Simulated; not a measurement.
# TlBMo3 (Mo3TlB antiperovskite): lattice stability ahead of a resistivity run

Question: is the lattice of TlBMo3 (Mo3TlB antiperovskite) stable, and if so, what are its coupling constant and resistivity?

Program: an electronic-structure code. Level of theory: DFT PBEsol, scalar-relativistic, plane waves, PAW. Results are calculated unless marked as measured.

Report form: the programs' logs are mostly left out.

The structure was built from a prototype and need not be the compound's stable phase.

**1. The starting structure**

The structure is cubic, space group Pm-3m (No. 221). The conventional cell has a = 4.301 Å, b = 4.301 Å, c = 4.301 Å, α = 90.00°, β = 90.00°, γ = 90.00°. Nearest to Tl lie 12 Mo at 3.04 Å. Mo has 2 B at 2.15 Å and 8 Mo at 3.04 Å and 4 Tl at 3.04 Å nearest. B has 6 Mo at 2.15 Å nearest. Farther neighbours are not listed.

Coordinates:

```cif
data_structure
_symmetry_space_group_name_H-M 'P 1'
_symmetry_Int_Tables_number 1
_cell_length_a 4.3010
_cell_length_b 4.3010
_cell_length_c 4.3010
_cell_angle_alpha 90.000
_cell_angle_beta 90.000
_cell_angle_gamma 90.000
_cell_volume 79.56
loop_
_atom_site_label
_atom_site_type_symbol
_atom_site_fract_x
_atom_site_fract_y
_atom_site_fract_z
_atom_site_occupancy
Tl1 Tl 0.00000 0.00000 0.00000 1
Mo2 Mo 0.50000 0.50000 0.00000 1
Mo3 Mo 0.50000 0.00000 0.50000 1
Mo4 Mo 0.00000 0.50000 0.50000 1
B5 B 0.50000 0.50000 0.50000 1
```

**2. Rough relaxation**

Large forces or a large pressure at the start call for a first relaxation with loose thresholds.

The input, input.yaml:

```yaml
crystal:
  lattice:
    - [4.30102, 0.0, 0.0]
    - [0.0, 4.30102, 0.0]
    - [0.0, 0.0, 4.30102]
  atoms:
    - { symbol: Tl, position: [0.0, 0.0, 0.0] }
    - { symbol: Mo, position: [0.5, 0.5, 0.0] }
    - { symbol: Mo, position: [0.5, 0.0, 0.5] }
    - { symbol: Mo, position: [0.0, 0.5, 0.5] }
    - { symbol: B, position: [0.5, 0.5, 0.5] }
kpoints:
  mp_grid: { grid: [6, 6, 6] }
hamiltonian:
  xc: pbesol
scf:
  occupations: { method: gaussian, width: 0.1 }
output:
  forces: true
  stress: true
  eigenvalues: true
relax:
  adjacent_minimum: "off"
  f_tol: 0.05
  max_steps: 80
  cell: { stress_tol: 0.5 }
```

Run with:

```console
$ dft run input.yaml --threads 4 --pin off --max-ram 16384MiB --backend cpu --events-out ev --progress --plain --runs-dir out
```

It took 4.7 s on 4 threads of Arm Neoverse V1, shared host; peak memory 0.42 GiB.

Step by step:

```csv
step,energy less that of the first step (eV),largest force component (eV/Å),pressure (GPa),volume (Å³)
1,0.0000,0.0000,-8.88,79.56
2,-0.0216,0.0000,9.43,72.85
3,-0.1065,0.0000,-0.69,76.16
4,-0.1071,0.0000,-0.05,75.93
5*,-0.1058,0.0000,-0.05,75.93
```

Relaxation steps marked * repeat the geometry before them on a plane-wave basis chosen anew for their cell, so energy and pressure can jump there.

Forces are held to the 48 operations that the run works with; a distortion that breaks them can't arise in this run.

```csv
"conventional cell, symmetrised",before,after,change
a (Å),4.301,4.234,-1.5 %
b (Å),4.301,4.234,-1.5 %
c (Å),4.301,4.234,-1.5 %
volume (Å³/atom),15.91,15.19,-4.6 %
```

Numbers from this step:

```yaml
pressure: -0.05372 GPa
volume_per_atom: 15.19 Å³
metallic_on_mesh: yes
gap_on_the_k_mesh: 0 eV
```

The largest force is now zero by symmetry and the largest stress component 0.054 GPa.

**3. Relaxing cell and atoms**

The structure is brought to rest under this functional.

input.yaml, the sections that differ from step 2:

```yaml
crystal:
  lattice:
    - [4.2344649954, 0.0, 0.0]
    - [0.0, 4.2344649954, 0.0]
    - [0.0, 0.0, 4.2344649954]
  atoms:
    - { symbol: Tl, position: [0.0, 0.0, 0.0] }
    - { symbol: Mo, position: [0.5, 0.5, 0.0] }
    - { symbol: Mo, position: [0.5, 0.0, 0.5] }
    - { symbol: Mo, position: [0.0, 0.5, 0.5] }
    - { symbol: B, position: [0.5, 0.5, 0.5] }
relax:
  adjacent_minimum: "off"
  f_tol: 0.005
  max_steps: 80
  cell: { stress_tol: 0.05 }
# kpoints, hamiltonian, scf, output: as in step 2
```

Run time: 2.9 s. Hardware: 4 threads; peak memory 0.42 GiB; 10 s of CPU time.

Little changed from the start: no atom moved by 0.005 Å and no cell edge by 0.1 %.

Numbers from this step:

| Item | Value |
| --- | --- |
| pressure | 0.04311 GPa |
| volume per atom | 15.18 Å³ |

The largest force is now zero by symmetry and the largest stress component 0.043 GPa, small enough for phonons.

**4. Phonons by linear response: q 2×2×2, k 4×4×4**

Couplings are defined for a stable lattice alone, so phonons come first.

The input, input.yaml:

```yaml
crystal:
  lattice:
    - [4.2338144291, 0.0, 0.0]
    - [0.0, 4.2338144291, 0.0]
    - [0.0, 0.0, 4.2338144291]
  atoms:
    - { symbol: Tl, position: [0.0, 0.0, 0.0] }
    - { symbol: Mo, position: [0.5, 0.5, 0.0] }
    - { symbol: Mo, position: [0.5, 0.0, 0.5] }
    - { symbol: Mo, position: [0.0, 0.5, 0.5] }
    - { symbol: B, position: [0.5, 0.5, 0.5] }
kpoints:
  mp_grid: { grid: [4, 4, 4] }
hamiltonian:
  xc: pbesol
scf:
  occupations: { method: methfessel_paxton, width: 0.2 }
output:
  eigenvalues: true
phonons:
  method: dfpt
  qmesh: [2, 2, 2]
  temperatures: { t_max: 1000, t_step: 50 }
  qpath:
    path:
      - [[0.0, 0.0, 0.0], [0.0, 0.5, 0.0], [0.5, 0.5, 0.0], [0.0, 0.0, 0.0], [0.5, 0.5, 0.5], [0.0, 0.5, 0.0]]
      - [[0.5, 0.5, 0.5], [0.5, 0.5, 0.0]]
    npoints: 10
```

It took 58 s on 4 threads; peak memory 0.61 GiB; 3.7 min of CPU time.

This step gave:

```yaml
share_of_imaginary_modes_in_the_plain_interpolation_between_solved_wavevectors: 0.0572
highest_frequency_solved_or_plainly_interpolated: 716 cm⁻¹
```

Solved on the 2×2×2 mesh alone; all other wavevectors are interpolated. Phonon branches along the path, in cm⁻¹:

```
    point  branch 1  branch 2  branch 3  branch 4  branch 12  branch 13  branch 14  branch 15
        Γ         0         0         0        17        141        716        716        716
  halfway       -36       -36        34        34        152        673        710        710
        X       -55       -55        57        57        223        620        704        704
  halfway       -76        41        84        84        203        607        654        699
        M       -92       -29        80        80        199        594        594        693
  halfway       -59        32        62        84        144        663        664        704
        Γ         0         0         0        17        141        716        716        716
  halfway        52        52        73        73        145        656        656        657
        R       -16       -16       -16       102        212        583        583        583
  halfway        25        56        74        76        192        598        649        650
        X       -55       -55        57        57        223        620        704        704
jump to R       -16       -16       -16       102        212        583        583        583
  halfway       -20        59        59        61        199        588        588        644
        M       -92       -29        80        80        199        594        594        693
```

Lowest modes at the softest wavevector of the mesh. The modes at q = (0.000, 0.500, 0.500) (shares of kinetic energy by element, %) (negative means imaginary):

| mode | frequency (cm⁻¹) | Tl % | Mo % | B % |
| --- | --- | --- | --- | --- |
| 1 | -92.2 | 0 | 87 | 13 |
| 2 | -29.0 | 0 | 100 | 0 |
| 3 | 80.2 | 70 | 30 | 0 |
| 4 | 80.2 | 70 | 30 | 0 |
| 5 | 101.5 | 100 | 0 | 0 |
| 6 | 112.4 | 0 | 100 | 0 |

Displacements in mode 1 (-92.2 cm⁻¹), the largest set to 1, in the home cell:
```
Tl1  0.00  0.00  0.00
Mo2  0.00  0.00  0.00
Mo3  0.00  0.00  0.00
Mo4 -0.86  0.00  0.00
B5  -1.00  0.00  0.00
```

Displacements in mode 3 (80.2 cm⁻¹), the largest set to 1, in the home cell:
```
Tl1  0.00 -0.10  1.00
Mo2  0.00  0.00  0.00
Mo3  0.00  0.00  0.00
Mo4  0.00  0.96 -0.09
B5   0.00 -0.12  0.01
```

Among the solved wavevectors the lowest mode, translations apart, is -92.2 cm⁻¹, imaginary.

**5. Phonons by linear response: q 2×2×2, k 6×6×6**

An imaginary mode on so few k-points may come from the sampling, so the phonons are repeated with another k mesh.

Changes to input.yaml since step 4:

```diff
@@ -12,3 +12,3 @@
 kpoints:
-  mp_grid: { grid: [4, 4, 4] }
+  mp_grid: { grid: [6, 6, 6] }
 hamiltonian:
```

The mesh is denser.

Elapsed: 2 min, on 4 threads; peak memory 0.82 GiB; 7.5 min of CPU time.

This step gave:

```
share of imaginary modes in the plain interpolation between solved wavevectors : 0.0346
highest frequency, solved or plainly interpolated                              : 718.1 cm⁻¹
```

Solved on the 2×2×2 mesh alone; all other wavevectors are interpolated. The phonon branches at the labelled points (cm⁻¹):

```csv
point,branch 1,branch 2,branch 3,branch 4,branch 12,branch 13,branch 14,branch 15
Γ,0,0,0,37,140,718,718,718
halfway,-27,-27,42,42,146,669,715,715
X,-48,-48,66,66,215,608,712,712
halfway,-43,56,79,83,207,609,665,703
M,-38,38,76,76,212,609,609,694
halfway,-35,41,58,85,145,667,667,709
Γ,0,0,0,37,140,718,718,718
halfway,54,54,92,92,149,659,659,660
R,57,57,57,97,213,567,567,567
halfway,64,71,75,75,199,599,651,652
X,-48,-48,66,66,215,608,712,712
jump to R,57,57,57,97,213,567,567,567
halfway,64,67,67,74,207,588,588,637
M,-38,38,76,76,212,609,609,694
```

Lowest modes at the softest wavevector of the mesh. The modes at q = (0.000, 0.500, 0.000) (shares of kinetic energy by element, %) (negative means imaginary):

```csv
mode,frequency (cm⁻¹),Tl %,Mo %,B %
1,-48.2,0,88,12
2,-48.2,0,88,12
3,65.8,65,35,0
4,65.8,65,35,0
5,103.3,0,100,0
6,104.9,100,0,0
```

Displacements in mode 1 (-48.2 cm⁻¹), the largest set to 1, in the home cell:
```
Tl1  0.00  0.00  0.00
Mo2  0.00  0.00 -0.89
Mo3  0.00  0.00  0.00
Mo4  0.22  0.00 -0.01
B5   0.25  0.00 -1.00
```

Displacements in mode 6 (104.9 cm⁻¹), the largest set to 1, in the home cell:
```
Tl1  0.00  1.00  0.00
Mo2  0.00  0.00  0.00
Mo3  0.00 -0.05  0.00
Mo4  0.00  0.00  0.00
B5   0.00  0.00  0.00
```

The modes has structure finer than the step of the table below, so its rows give means over 25 cm⁻¹, whole bins alone (the curve runs from -57.7 to 750 cm⁻¹). Peaks (cm⁻¹: height): B 612.5: 0.0269, 648.1: 0.0209, 673.5: 0.0216, 698.8: 0.0293; Mo -32.3: 0.0165, 115.0: 0.107, 201.3: 0.0239; Tl 64.2: 0.0377, 140.3: 0.0491.

Phonopy on the run's constants, 13x13x13 mesh, Gaussian sigma 5.8 cm⁻¹. The modes by wavenumber; means over each step; values in 1/cm⁻¹/cell:

| wavenumber (cm⁻¹) | B | Mo | Tl |
| --- | --- | --- | --- |
| -25 | 0.00162 | 0.0116 | 7.0e-5 |
| 0 | 3.0e-4 | 0.00239 | 2.4e-4 |
| 25 | 8.6e-4 | 0.00962 | 0.00282 |
| 50 | 0.00130 | 0.0329 | 0.0216 |
| 75 | 0.00118 | 0.0381 | 0.0341 |
| 100 | 0.00111 | 0.0666 | 0.0171 |
| 125 | 9.4e-4 | 0.101 | 0.0215 |
| 150 | 4.2e-4 | 0.0517 | 0.0224 |
| 175 | 3.9e-4 | 0.0106 | 1.2e-4 |
| 200 | 3.4e-4 | 0.0195 | 3.1e-5 |
| 225 | 1.3e-5 | 0.00198 | 8.0e-7 |
| 250 | 0 | 0 | 0 |
| 275 | 0 | 0 | 0 |
| 300 | 0 | 0 | 0 |
| 325 | 0 | 0 | 0 |
| 350 | 0 | 0 | 0 |
| 375 | 0 | 0 | 0 |
| 400 | 0 | 0 | 0 |
| 425 | 0 | 0 | 0 |
| 450 | 0 | 0 | 0 |
| 475 | 0 | 0 | 0 |
| 500 | 0 | 0 | 0 |
| 525 | 0 | 0 | 0 |
| 550 | 7.3e-5 | 1.4e-7 | 0 |
| 575 | 0.00365 | 3.5e-5 | 0 |
| 600 | 0.0180 | 3.3e-4 | 0 |
| 625 | 0.0208 | 8.9e-4 | 0 |
| 650 | 0.0166 | 0.00136 | 0 |
| 675 | 0.0189 | 0.00214 | 0 |
| 700 | 0.0272 | 0.00368 | 0 |
| 725 | 0.00563 | 7.8e-4 | 0 |

No LO-TO term; unit eigenvectors of the mass-weighted matrix. Modes at Γ, with each element's share of the kinetic energy:

```csv
mode,frequency (cm⁻¹),symmetry,Tl %,Mo %,B %
1,0.0,T1u,41,57,2
2,0.0,T1u,41,57,2
3,0.0,T1u,41,57,2
4,36.7,T1u,8,82,10
5,36.7,T1u,8,82,10
6,36.7,T1u,8,82,10
7,136.2,T2u,0,100,0
8,136.2,T2u,0,100,0
9,136.2,T2u,0,100,0
10,139.5,T1u,51,49,0
11,139.5,T1u,51,49,0
12,139.5,T1u,51,49,0
13,718.1,T1u,0,12,88
14,718.1,T1u,0,12,88
15,718.1,T1u,0,12,88
```

Displacements in mode 5 (36.7 cm⁻¹), the largest set to 1:
```
Tl1 -0.05  0.10 -0.21
Mo2 -0.07  0.13  0.88
Mo3 -0.07 -0.41 -0.28
Mo4  0.23  0.13 -0.28
B5   0.26 -0.47  1.00
```

Displacements in mode 13 (718.1 cm⁻¹), the largest set to 1:
```
Tl1  0.00  0.00  0.00
Mo2  0.00  0.00 -0.12
Mo3  0.00 -0.01  0.01
Mo4  0.00  0.00  0.01
B5   0.00  0.08  1.00
```

Among the solved wavevectors the lowest mode, translations apart, is -48.2 cm⁻¹, imaginary.

**6. Phonons by linear response: Fermi–Dirac smearing of 0.3 eV**

The phonons are repeated on the same meshes with a wide Fermi–Dirac smearing, to see whether the soft mode comes from sharp features of the Fermi surface.

Changes to input.yaml since step 5:

```diff
@@ -16,3 +16,3 @@
 scf:
-  occupations: { method: methfessel_paxton, width: 0.2 }
+  occupations: { method: fermi_dirac, width: 0.3 }
 output:
```

The job ended after 2.1 min (4 threads; peak memory 0.85 GiB).

Numbers from this step:

- share of imaginary modes in the plain interpolation between solved wavevectors: 0.0011
- highest frequency, solved or plainly interpolated: 707.9 cm⁻¹

Solved on the 2×2×2 mesh alone; all other wavevectors are interpolated. Phonon branches along the path, in cm⁻¹:

```csv
point,branch 1,branch 2,branch 3,branch 4,branch 12,branch 13,branch 14,branch 15
Γ,0,0,0,64,142,708,708,708
halfway,30,30,60,60,166,681,707,707
X,31,31,71,71,238,649,705,705
halfway,19,61,83,84,231,648,679,701
M,-17,53,77,77,232,648,648,698
halfway,30,48,67,90,165,680,680,704
Γ,0,0,0,64,142,708,708,708
halfway,59,59,103,105,168,678,678,678
R,67,67,67,90,236,645,645,645
halfway,69,75,78,97,225,648,676,676
X,31,31,71,71,238,649,705,705
jump to R,67,67,67,90,236,645,645,645
halfway,73,73,74,82,229,647,647,673
M,-17,53,77,77,232,648,648,698
```

Lowest modes at the softest wavevector of the mesh. The modes at q = (0.500, 0.500, 0.000) (shares of kinetic energy by element, %) (negative means imaginary):

```
mode  frequency (cm⁻¹)  Tl %  Mo %  B %
   1             -16.9     0    87   13
   2              52.9     0   100    0
   3              77.2    69    31    0
   4              77.2    69    31    0
   5             101.4   100     0    0
   6             120.3     0   100    0
```

Displacements in mode 1 (-16.9 cm⁻¹), the largest set to 1, in the home cell:
```
Tl1  0.00  0.00  0.00
Mo2  0.00  0.00 -0.88
Mo3  0.00  0.00  0.00
Mo4  0.00  0.00  0.00
B5   0.00  0.00 -1.00
```

Displacements in mode 6 (120.3 cm⁻¹), the largest set to 1, in the home cell:
```
Tl1 0.00 0.00 0.00
Mo2 0.00 0.00 0.00
Mo3 0.00 0.00 1.00
Mo4 0.00 0.00 0.00
B5  0.00 0.00 0.00
```

Among the solved wavevectors the lowest mode, translations apart, is -16.9 cm⁻¹, imaginary.

For the lowest on path, step 5 gave -48.2 cm⁻¹; this run, with occupations Fermi-Dirac and smearing width 0.3 eV, gives -16.9 cm⁻¹.

**7. Outcome**

```yaml
phonon_run_of_the_rows_without_a_label_of_their_own: PBEsol, q 2×2×2, k 6×6×6
softest_mode_on_the_q_mesh: -48.2 cm⁻¹ at q = (0, 0.5, 0)
highest_frequency_solved_or_plainly_interpolated: 718 cm⁻¹
```

What this shows: The lattice is dynamically unstable at this level: a mode at q = (0, 0.5, 0) is imaginary, 48.2i cm⁻¹, so no harmonic coupling constant or resistivity is defined for this structure. These meshes are coarse, and single modes of a metal can move by tens of cm⁻¹ with the k mesh. Spin–orbit coupling, left out here, matters for Tl. The phonon runs are not spin-polarised. The structure was built by hand as an ordered model, and its stability against other phases was not tested.

[Logs are printed without paths, hosts, clocks, repeated set-up lines and the standing remarks that a program may print on its own settings, such as how far it seeks lower states.]

[Hosts, paths, dates, database ids (printed as entryN), source tags and the programs' standing remarks are cut or masked in the printed files.]
